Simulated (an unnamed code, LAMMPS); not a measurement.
**What do other settings change for liquid Cu47Zr53 (at. %) at 1800 K (62 atoms)?**

Density of this cell: 6.58 g/cm³. The cell holds 62 atoms: 29 Cu and 33 Zr. Cell: a = 10.698 Å, b = 10.698 Å, c = 10.698 Å, α = 90.0°, β = 90.0°, γ = 90.0°. 62 atoms (29 Cu, 33 Zr) placed at random at 6.55 g/cm³, melted at 2200 K for 10 ps at fixed volume with the Finnis-Sinclair Cu-Zr potential (Mendelev, file CuZr_mm.eam.fs of the LAMMPS distribution). Snapshot at the end of a hold of 10 ps at 1800 K and zero pressure.

Geometry: as built.

Reference run: Kohn-Sham DFT, PBE, PAW (set soft_2), plane waves (unnamed code), cutoff 420 eV, k-mesh 2×2×2, fermi-dirac smearing of 0.1 eV.

| Item | Value |
| --- | --- |
| r.m.s. force component | 1.354 eV/Å |
| pressure | -0.9673 GPa |
| spacing of highest filled and lowest empty level | 0.0036 eV |
| SCF cycles | 11 |
| time | 15 min on 4 threads of AMD EPYC 7571, shared host |

Q: Estimate how much each variant changes the results, and its time and memory.
- cutoff 300 eV
- Γ point alone
- support functions medium

Differences are against the plane-wave reference (Kohn-Sham DFT, PBE, PAW (set soft_2), plane waves), whose r.m.s. force component is 1.35 eV/Å. Energies are set beside the reference only for runs with its functional, potentials and electron count. The program adds a Pulay correction for the finite basis to its stress, so pressure follows the cutoff otherwise than in a code without one. Times are for 4 threads of AMD EPYC 7571, shared host. The reference's time includes the DOS and grids, which some other runs skip.

```
                     run  Δ force, r.m.s. (meV/Å)  share of r.m.s. force (%)  Δ energy (meV/atom)  Δ pressure (GPa)  cycles    time  host memory (GiB)
               reference                        -                          -                    -                 -      11  15 min                6.0
           cutoff 300 eV                     25.3                       1.87                  139             0.237      11  11 min                5.5
           Γ point alone                     88.2                       6.51                 3.48           -0.0804      11    67 s                2.1
support functions medium                     1.29                     0.0951                -1.58            0.0085      24  14 min                3.0
```

Among numerical settings the force difference runs from 1.3 meV/Å (support functions medium) to 88 meV/Å (Γ point alone). Differences between support functions and plane waves include what basis error the plane-wave run still has. The electron count is odd and the run has no spin polarisation.

[Logs are printed without paths, hosts, clocks, repeated set-up lines and the standing remarks that a program may print on its own settings, such as how far it seeks lower states.]

[Hosts, paths, dates, database ids (printed as entryN), source tags and the programs' standing remarks are cut or masked in the printed files.]
